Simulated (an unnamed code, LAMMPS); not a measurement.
# Polycarbonate of ethylene with Li+ PF6- (capped chains of 4 units) at 300 K (104 atoms): cheaper and dearer calculations compared, part 3 of 4

Aim: see how far forces, energy, pressure and gap of polycarbonate of ethylene with Li+ PF6- (capped chains of 4 units) at 300 K (104 atoms) move when the settings change, and what each change costs. A setting counts as converged where the r.m.s. difference of forces stays under 1 % of the r.m.s. force.

unnamed code; Kohn-Sham DFT, PBE+D3(BJ), PAW (set soft_2), plane waves.

The cell: 28 C, 24 O, 44 H, 1 P, 6 F and 1 Li. The network of contacts between molecules at the start is that of the classical potential that made the cell. The density was typed from a rule of thumb and may lie off the real one at this temperature. Only the Γ point is sampled in the main run, in a cell whose shortest periodic width is 10 Å.

So far. Step 7 (K-mesh 2×2×2): Forces differ from the reference by 2.5 meV/Å r.m.s., 0.28 % of their size, well within a tolerance of 1 %; the gap by -0.010 eV. It took 28 s and 10 cycles; the reference's time can't be set against it, since the two runs asked for unlike analyses. Step 8 (Support functions high): Forces differ from the reference by 5.6 meV/Å r.m.s., 0.64 % of their size, within a tolerance of 1 %; the energy by -4.9 meV/atom and the pressure by -0.030 GPa.

**9. Functional RPBE+D3(BJ)**

This functional strengthens the gradient correction of exchange, which tends to weaken binding against PBE. Besides, the parameters of the dispersion term change with the functional.

This step: Kohn-Sham DFT, RPBE+D3(BJ), PAW (set soft_2), plane waves (unnamed code).

input.yaml

```yaml
crystal:
  lattice:
    - [10.34175, 0.0, 0.0]
    - [0.0, 10.34175, 0.0]
    - [0.0, 0.0, 10.34175]
  atoms:
    [... the 104 atom lines of step 3 ...]
kpoints:
  mp_grid: { grid: [1, 1, 1] }
hamiltonian:
  xc: rpbe
  dispersion: d3bj
scf:
  occupations: { method: fixed }
output:
  forces: true
  stress: true
  populations: true
  dos:
    method: { smearing: { sigma: 0.15 } }
    de: 0.1
    projected: { site_lists: { C: [C], F: [F], H: [H], Li: [Li], O: [O] } }
  eigenvalues: true
```

The run is started by

```sh
$ dft run input.yaml --threads 8 --pin off --max-ram 15872MiB --backend cpu --events-out ev --progress --plain --runs-dir out
```

Numbers of over 12 decimals in the logs are rounded to 6 here.

What it wrote:

```text
[...]
Crystal: 104 atoms, lattice volume = 1106.069 Å³
Basis set: ecut = 420 eV, 21631 PW (Γ), exchange–correlation on 144×144×144 points (8 copies of the dense FFT grid, shifted against one another)
Bands: 279, of which v1, the nominal top of the filled ones, is band 175 counted from 1 (174 counted from 0)
Symmetry: 1 space group operations
[...]
k-points: 1
[...]
SCF iter   1: F=—  HF=-27263.882027 eV  |F-HF|=—  |Δ(HF+E_count)|=         —  Δρ=6.18e-3  dr2=4.58e-1  ethr=1.77e-3  ⟨swp⟩=4.0  Hψ=1080  notcnv=0  defer=100
[...]
SCF iter   9: F=—  HF=-27263.770265 eV  |F-HF|=—  |Δ(HF+E_count)|=   7.66e-7  Δρ=4.81e-6  dr2=2.25e-7  ethr=9.72e-10  ⟨swp⟩=2.0  Hψ=351  notcnv=0  defer=102
SCF iter  10: F=-27263.770265 eV  HF=-27263.770265 eV  |F-HF|=4.51e-8  |Δ(HF+E_count)|=   2.99e-8  Δρ=2.20e-6  dr2=4.84e-8  ethr=2.86e-11  ⟨swp⟩=19.0  Hψ=2129  notcnv=0
SCF 1 converged in 10 iterations: F = -27263.770265 eV  dr2 = 4.84e-8
[...]
SCF converged after 10 iterations
Free energy (F): -27263.770265 eV
[...]
Internal energy: -27263.770265 eV  (E = F + TS)
E sigma→0 (E₀):  -27263.770265 eV
Fermi energy:    -0.558670 eV
[...]
Σ components = -27263.770265   (vs F -27263.770265, Δ=0.00e0)
--- Forces (eV/Å), atoms counted from 1 ---
  atom   1  C      0.46906613     0.01491319     1.28724969
  atom   2  O     -1.66808712     0.76427082    -0.64170212
  atom   3  C      0.10355506    -3.07860005     2.71794100
  atom   4  O      0.52427010     1.65416042    -1.02843651
[...]
atom 104  Li    -0.29798111    -0.39857544     0.56427495
  max |Σ_I F_I| component: 7.28e-5 eV/Å
--- Stress (GPa, compression-positive) ---
        1.153115      -0.339165       0.071873
       -0.339168       0.506037       0.180458
        0.071872       0.180458       1.915796
  P = ⅓ Tr σ = 1.1916 GPa (11.916 kbar)
--- Band table (eV) ---
[...]
--- Löwdin populations: 104 sites ---
  site symbol       q [e]
     0      C      4.1882
     1      O      6.2818
     2      C      3.2868
[...]
103     Li      2.2215
  spilling = 0.012601 (of n_electrons = 350.000000)
```

Wall time 4.3 s (8 threads of Intel Xeon Platinum 8488C (Sapphire Rapids), shared host); peak memory 1.4 GiB.

Forces differ from the reference by 98 meV/Å r.m.s., 11 % of their size; the pressure by +0.72 GPa and the gap by +0.049 eV.

**10. Cutoff 500 eV**

The basis is enlarged, to see how much basis error the reference still holds. It goes from 420 to 500 eV.

This step: Kohn-Sham DFT, PBE+D3(BJ), PAW (set soft_2), plane waves (unnamed code).

input.yaml, the sections that differ from step 9:

```yaml
hamiltonian:
  xc: pbe
  dispersion: d3bj
output:
  forces: true
  stress: true
  populations: intrinsic
  dos:
    method: { smearing: { sigma: 0.08 } }
    de: 0.1
    projected: { site_lists: { C: [C], F: [F], H: [H], Li: [Li], O: [O] } }
  eigenvalues: true
basis:
  ecutwfc: "500 eV"
# crystal, kpoints, scf: as in step 9
```

What it wrote:

```text
[...]
Crystal: 104 atoms, lattice volume = 1106.069 Å³
Basis set: ecut = 500 eV, 28113 PW (Γ), exchange–correlation on 160×160×160 points (8 copies of the dense FFT grid, shifted against one another)
Bands: 279, of which v1, the nominal top of the filled ones, is band 175 counted from 1 (174 counted from 0)
Symmetry: 1 space group operations
[...]
k-points: 1
[...]
SCF iter   1: F=—  HF=-27152.259011 eV  |F-HF|=—  |Δ(HF+E_count)|=         —  Δρ=5.23e-3  dr2=3.90e-1  ethr=1.77e-3  ⟨swp⟩=4.0  Hψ=1080  notcnv=0  defer=101
[...]
SCF iter   9: F=—  HF=-27152.153434 eV  |F-HF|=—  |Δ(HF+E_count)|=   3.18e-7  Δρ=5.11e-6  dr2=2.70e-7  ethr=8.18e-10  ⟨swp⟩=2.0  Hψ=356  notcnv=0  defer=102
SCF iter  10: F=-27152.153434 eV  HF=-27152.153434 eV  |F-HF|=2.49e-8  |Δ(HF+E_count)|=   6.52e-9  Δρ=2.27e-6  dr2=5.31e-8  ethr=2.86e-11  ⟨swp⟩=20.0  Hψ=2301  notcnv=0
SCF 1 converged in 10 iterations: F = -27152.153434 eV  dr2 = 5.31e-8
[...]
SCF converged after 10 iterations
Free energy (F): -27152.153434 eV
[...]
Internal energy: -27152.153434 eV  (E = F + TS)
E sigma→0 (E₀):  -27152.153434 eV
Fermi energy:    -0.706205 eV
[...]
Σ components = -27152.153434   (vs F -27152.153434, Δ=0.00e0)
--- Forces (eV/Å), atoms counted from 1 ---
  atom   1  C      0.64327820     0.12901387     1.23955934
  atom   2  O     -1.62717206     0.51601091    -0.56539031
  atom   3  C      0.11637521    -3.14039930     2.75998902
  atom   4  O      0.55445201     1.93592225    -1.10658219
[...]
atom 104  Li    -0.19793953    -0.28706602     0.49599797
  max |Σ_I F_I| component: 8.17e-5 eV/Å
--- Stress (GPa, compression-positive) ---
        0.523719      -0.232258       0.108004
       -0.232260      -0.172382       0.129581
        0.108002       0.129581       1.047434
  P = ⅓ Tr σ = 0.4663 GPa (4.663 kbar)
--- Band table (eV) ---
[...]
--- intrinsic populations: 104 sites ---
  site symbol       q [e]
     0      C      4.2784
     1      O      6.3372
     2      C      3.3441
[...]
103     Li      2.2296
  spilling = -0.000000 (of n_electrons = 350.000000)
```

Elapsed: 5.2 s, on 8 threads; peak memory 1.7 GiB.

Forces differ from the reference by 4.2 meV/Å r.m.s., 0.48 % of their size, within a tolerance of 1 %; the energy by -3.2 meV/atom.

**11. Cutoff 250 eV**

The basis is cut, and this run measures the price in accuracy. It goes from 420 to 250 eV.

input.yaml: that of step 10 with these lines changed.

```diff
@@ -19,3 +19,3 @@
   dos:
-    method: { smearing: { sigma: 0.08 } }
+    method: { smearing: { sigma: 0.1 } }
     de: 0.1
@@ -24,2 +24,2 @@
 basis:
-  ecutwfc: "500 eV"
+  ecutwfc: "250 eV"
```

What it wrote:

```text
Warning: basis.ecutwfc = 250 eV is below the records' recommended 420 eV, and the density's cutoff is lower with it unless basis.ecutrho_ratio is high enough to keep the records' density cutoff: compare with a run at a higher cutoff
[...]
Crystal: 104 atoms, lattice volume = 1106.069 Å³
Basis set: ecut = 250 eV, 9843 PW (Γ), exchange–correlation on 108×108×108 points (8 copies of the dense FFT grid, shifted against one another)
Bands: 279, of which v1, the nominal top of the filled ones, is band 175 counted from 1 (174 counted from 0)
Symmetry: 1 space group operations
[...]
k-points: 1
[...]
SCF iter   1: F=—  HF=-27068.152915 eV  |F-HF|=—  |Δ(HF+E_count)|=         —  Δρ=4.74e-2  dr2=7.39e0  ethr=1.77e-3  ⟨swp⟩=5.0  Hψ=993  notcnv=0  defer=97
[...]
SCF iter  11: F=-27066.035197 eV  HF=-27066.035197 eV  |F-HF|=1.52e-8  |Δ(HF+E_count)|=   8.46e-8  Δρ=1.86e-6  dr2=3.74e-8  ethr=2.86e-11  ⟨swp⟩=19.0  Hψ=2005  notcnv=0
SCF 1 converged in 11 iterations: F = -27066.035197 eV  dr2 = 3.74e-8
[...]
SCF converged after 11 iterations
Free energy (F): -27066.035197 eV
[...]
Internal energy: -27066.035197 eV  (E = F + TS)
E sigma→0 (E₀):  -27066.035197 eV
Fermi energy:    -0.670185 eV
[...]
--- Forces (eV/Å), atoms counted from 1 ---
  atom   1  C      0.05115220    -0.17501206     1.29740716
  atom   2  O     -1.31816485     1.26517987    -0.74196580
  atom   3  C     -0.10250590    -3.78875391     2.68664170
  atom   4  O      0.53660506     1.88116450    -1.02686253
  atom   5  O      0.27291072    -1.20615938    -0.74808371
  atom   6  C      1.67295056     2.27987757     0.63611383
  atom   7  C      1.44464397     0.34141635     0.23548106
  atom   8  O      0.48961804    -0.29911865    -1.11805933
  atom   9  C     -1.95182495    -0.65760332     1.64588854
  atom  10  O      1.09679650     0.68830964    -1.11211343
  atom  11  O      0.63666100     0.77834047     0.17777021
  atom  12  C     -0.25404127    -0.00057927    -0.49377368
  atom  13  C      1.28651986    -0.26110964    -0.20779708
  atom  14  O     -0.37092480     0.17884699     2.00461055
[...]
atom 103  F     -0.36683560    -0.13214828     1.12008320
  atom 104  Li    -0.16387794    -0.25924081     0.48416729
  max |Σ_I F_I| component: 1.77e-4 eV/Å
--- Stress (GPa, compression-positive) ---
        2.903583      -0.398752       0.047219
       -0.398754       2.472960       0.219854
        0.047217       0.219854       3.097766
  P = ⅓ Tr σ = 2.8248 GPa (28.248 kbar)
--- Band table (eV) ---
[...]
--- intrinsic populations: 104 sites ---
  site symbol       q [e]
     0      C      4.2728
     1      O      6.3540
     2      C      3.3119
[...]
103     Li      2.2196
  spilling = -0.000000 (of n_electrons = 350.000000)
```

It took 2.5 s on 8 threads; peak memory 0.85 GiB; 16 s of CPU time.

The program notes that the cutoff lies under the one recommended for these potentials.

Forces differ from the reference by 353 meV/Å r.m.s., 40 % of their size, far over a tolerance of 1 %; the energy by +825 meV/atom, the pressure by +2.4 GPa and the gap by +0.015 eV. The setting is coarser than the default on purpose.

**12. A changed input**

A doubtful change is made on purpose, to see how the program answers.

This step: Kohn-Sham DFT, HSE06+D3(BJ), PAW (set soft_2), localised support functions (low) (unnamed code).

input.yaml

```yaml
crystal:
  lattice:
    - [10.34175, 0.0, 0.0]
    - [0.0, 10.34175, 0.0]
    - [0.0, 0.0, 10.34175]
  atoms:
    [... the 104 atom lines of step 3 ...]
kpoints:
  mp_grid: { grid: [2, 1, 1] }
hamiltonian:
  xc: hse06
  dispersion: d3bj
scf:
  occupations: { method: fixed }
  eigensolver: { kind: { support_functions: { accuracy: low } } }
  max_iter: 60
output:
  forces: true
```

What it wrote:

```text
Error: scf.eigensolver.kind.support_functions with hamiltonian.xc: <hybrid> without kpoints.mp_grid.grid: [1, 1, 1] (or any other sampling of one point, a kspacing among them) — on support functions exact exchange is summed at the zone centre alone; use one point without a shift, or scf.eigensolver.kind: auto
```

Elapsed: 0.03 s, on 8 threads; peak memory 0.043 GiB.

The run ended with an error.

The program's message: “Error: scf.eigensolver.kind.support_functions with hamiltonian.xc: <hybrid> without kpoints.mp_grid.grid: [1, 1, 1] (or any other sampling of one point, a kspacing among them) — on support functions e …”

The fault in the input: a hybrid on a k-mesh with support functions (hamiltonian.xc = "hse06", kpoints.mp_grid.grid = [2, 1, 1] and support_functions.accuracy = "low"). The fix is to run the hybrid at Γ alone.

**13. With scf.mixing.algorithm = "anderson" and scf.mixing.beta = 0.9**

Changed here: scf.mixing.algorithm = "anderson" and scf.mixing.beta = 0.9.

This step: Kohn-Sham DFT, PBE+D3(BJ), PAW (set soft_2), plane waves (unnamed code).

input.yaml

```yaml
crystal:
  lattice:
    - [10.34175, 0.0, 0.0]
    - [0.0, 10.34175, 0.0]
    - [0.0, 0.0, 10.34175]
  atoms:
    [... the 104 atom lines of step 3 ...]
kpoints:
  mp_grid: { grid: [1, 1, 1] }
hamiltonian:
  xc: pbe
  dispersion: d3bj
scf:
  occupations: { method: fixed }
  mixing: { algorithm: anderson, beta: 0.9 }
output:
  forces: true
  stress: true
  populations: true
  dos:
    method: { smearing: { sigma: 0.08 } }
    de: 0.1
    projected: { site_lists: { C: [C], F: [F], H: [H], Li: [Li], O: [O] } }
  eigenvalues: true
```

What it wrote:

```text
[...]
Crystal: 104 atoms, lattice volume = 1106.069 Å³
Basis set: ecut = 420 eV, 21631 PW (Γ), exchange–correlation on 144×144×144 points (8 copies of the dense FFT grid, shifted against one another)
Bands: 279, of which v1, the nominal top of the filled ones, is band 175 counted from 1 (174 counted from 0)
Symmetry: 1 space group operations
[...]
k-points: 1
[...]
SCF iter   1: F=—  HF=-27151.922750 eV  |F-HF|=—  |Δ(HF+E_count)|=         —  Δρ=5.15e-3  dr2=3.89e-1  ethr=1.77e-3  ⟨swp⟩=4.0  Hψ=1080  notcnv=0  defer=101
[...]
SCF iter  10: F=—  HF=-27151.819952 eV  |F-HF|=—  |Δ(HF+E_count)|=   4.69e-8  Δρ=3.49e-6  dr2=1.07e-7  ethr=2.86e-11  ⟨swp⟩=20.0  Hψ=2350  notcnv=0  κ⁻¹=1.2e-5(r=7)
SCF iter  11: F=-27151.819952 eV  HF=-27151.819952 eV  |F-HF|=8.24e-9  |Δ(HF+E_count)|=   2.26e-8  Δρ=1.11e-6  dr2=1.14e-8  ethr=2.86e-11  ⟨swp⟩=4.0  Hψ=758  notcnv=0
SCF 1 converged in 11 iterations: F = -27151.819952 eV  dr2 = 1.14e-8
[...]
SCF converged after 11 iterations
[...]
Free energy (F): -27151.819952 eV
[...]
Internal energy: -27151.819952 eV  (E = F + TS)
E sigma→0 (E₀):  -27151.819952 eV
Fermi energy:    -0.705797 eV
[...]
Σ components = -27151.819952   (vs F -27151.819952, Δ=0.00e0)
--- Forces (eV/Å), atoms counted from 1 ---
  atom   1  C      0.65183365     0.13192471     1.23891850
  atom   2  O     -1.63091801     0.51614026    -0.56449099
  atom   3  C      0.11726320    -3.13891907     2.75945658
  atom   4  O      0.55415896     1.93316107    -1.10583322
[...]
atom 104  Li    -0.19755890    -0.28698549     0.49584184
  max |Σ_I F_I| component: 5.48e-5 eV/Å
--- Stress (GPa, compression-positive) ---
        0.530304      -0.231449       0.109226
       -0.231451      -0.164203       0.128719
        0.109224       0.128719       1.057524
  P = ⅓ Tr σ = 0.4745 GPa (4.745 kbar)
--- Band table (eV) ---
[...]
--- Löwdin populations: 104 sites ---
  site symbol       q [e]
     0      C      4.2032
     1      O      6.2782
     2      C      3.2935
[...]
103     Li      2.2278
  spilling = 0.012305 (of n_electrons = 350.000000)
```

Run time: 4.6 s. Hardware: 8 threads; peak memory 1.4 GiB; 30 s of CPU time.

Forces differ from the reference by 0.017 meV/Å r.m.s., 0.002 % of their size, well within a tolerance of 1 %.

**14. Cost against change**

Differences are against the plane-wave reference (Kohn-Sham DFT, PBE+D3(BJ), PAW (set soft_2), plane waves), whose r.m.s. force component is 0.876 eV/Å. Energies are set beside the reference only for runs with its functional, potentials and electron count. The program adds a Pulay correction for the finite basis to its stress, so pressure follows the cutoff otherwise than in a code without one. Times are for 8 threads of Intel Xeon Platinum 8488C (Sapphire Rapids), shared host. The reference's time includes ELF and grids, which some other runs skip.

| run | Δ force, r.m.s. (meV/Å) | share of r.m.s. force (%) | Δ energy (meV/atom) | Δ pressure (GPa) | Δ gap (eV) | cycles | time | host memory (GiB) |
| --- | --- | --- | --- | --- | --- | --- | --- | --- |
| reference | - | - | - | - | - | 10 | 5.7 s | 1.4 |
| functional r2SCAN+D3(BJ) (500 eV) | 209 | 23.8 | - | -2.40 | 0.585 | 11 | 15 s | 3.1 |
| support functions medium | 5.75 | 0.656 | -4.81 | -0.028 | 1.0e-4 | 15 | 51 s | 2.7 |
| JTH PAW set (1500 eV) | 32.0 | 3.65 | - | 0.0232 | -0.0037 | 13 | 40 s | 11 |
| k-mesh 2×2×2 | 2.46 | 0.280 | -0.0064 | 0.0042 | -0.0103 | 10 | 28 s | 9.9 |
| support functions high | 5.65 | 0.644 | -4.89 | -0.0303 | 1.0e-4 | 19 | 4.2 min | 11 |
| functional RPBE+D3(BJ) | 98.3 | 11.2 | - | 0.717 | 0.0492 | 10 | 4.3 s | 1.4 |
| cutoff 500 eV | 4.19 | 0.478 | -3.21 | -0.0083 | 2.0e-4 | 10 | 5.2 s | 1.7 |
| cutoff 250 eV | 353 | 40.3 | 825 | 2.35 | 0.0145 | 11 | 2.5 s | 0.85 |
| scf.mixing.algorithm = "anderson" and scf.mixing.beta = 0.9 | 0.017 | 0.002 | 0 | 0 | 0 | 11 | 4.6 s | 1.4 |

[end of part 3 of 4]

[Logs are printed without paths, hosts, clocks, repeated set-up lines and the standing remarks that a program may print on its own settings, such as how far it seeks lower states.]

[Hosts, paths, dates, database ids (printed as entryN), source tags and the programs' standing remarks are cut or masked in the printed files.]
